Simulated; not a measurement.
# Calculated records

**The puckered PAs bilayer (AB) under a gate**

The cell holds 8 atoms: 4 P and 4 As. Its edges and angles: a = 4.274 Å, b = 3.539 Å, c = 45.673 Å, α = 90.0°, β = 90.0°, γ = 90.0°. Regions: layer 1: puckered PAs, 4 atoms (2 P and 2 As); layer 2: puckered PAs, 4 atoms (2 P and 2 As). Vacuum lies along c.

```xyz
8
Lattice="4.2736 0.0000 0.0000 0.0000 3.5388 0.0000 0.0000 0.0000 45.6728" Properties=species:S:1:pos:R:3
P     0.2822    0.0000   19.1474
As    1.8612    1.7694   18.9500
As    3.9925    0.0000   21.4450
P     2.4112    1.7694   21.2512
P     0.2744    1.7694   24.4215
As    1.8558    0.0000   24.2278
As    3.9979    1.7694   26.7228
P     2.4190    0.0000   26.5253
```

* method: plane-wave DFT, PBE-D3(BJ), built-in PAW (and 1 further level or step)
* program: unnamed code
* settings of one run: cutoff 420 eV, 30×40×1 k-mesh, Fermi-Dirac occupations, smearing width 0.02585 eV, 2 layers, stack puckered PAs bilayer (AB), gates one, above, added electrons 0, PAW set soft 2, distance from the layer to a gate 5 Å
* cost: 12 runs, 2 h in all on 4 threads of Arm Neoverse V1, shared host (the runs of this entry)
* notes: Spin-orbit coupling is left out.
* gap with uncharged gates: 0.342 eV
* gate voltage at 10×10¹³ holes per cm²: -7.58 V
* gate voltage at 10×10¹³ electrons per cm²: +6.83 V
* total capacitance near 8×10¹³ holes per cm²: 2.19 µF/cm²

Putting 10×10¹³ holes per cm² on the layer takes -7.58 V on the gate; how far the Fermi level moves against the bands is taken for single layers without spin and with an even electron count alone. Between the first holes and the first electrons the voltage runs over 1.80 V: the drop across the plates for that charge, plus the way of the Fermi level through the region of the 0.34 eV gap. The zero of the voltage lies where the smearing puts the uncharged Fermi level.

[Logs are printed without paths, hosts, clocks, repeated set-up lines and the standing remarks that a program may print on its own settings, such as how far it seeks lower states.]

[Hosts, paths, dates, database ids (printed as entryN), source tags and the programs' standing remarks are cut or masked in the printed files.]

[Maps of the electrostatic potential energy from the program leave out the sawtooth potential of an applied field or a dipole correction, so their vacuum need not be flat; planar profiles and work functions include it.]
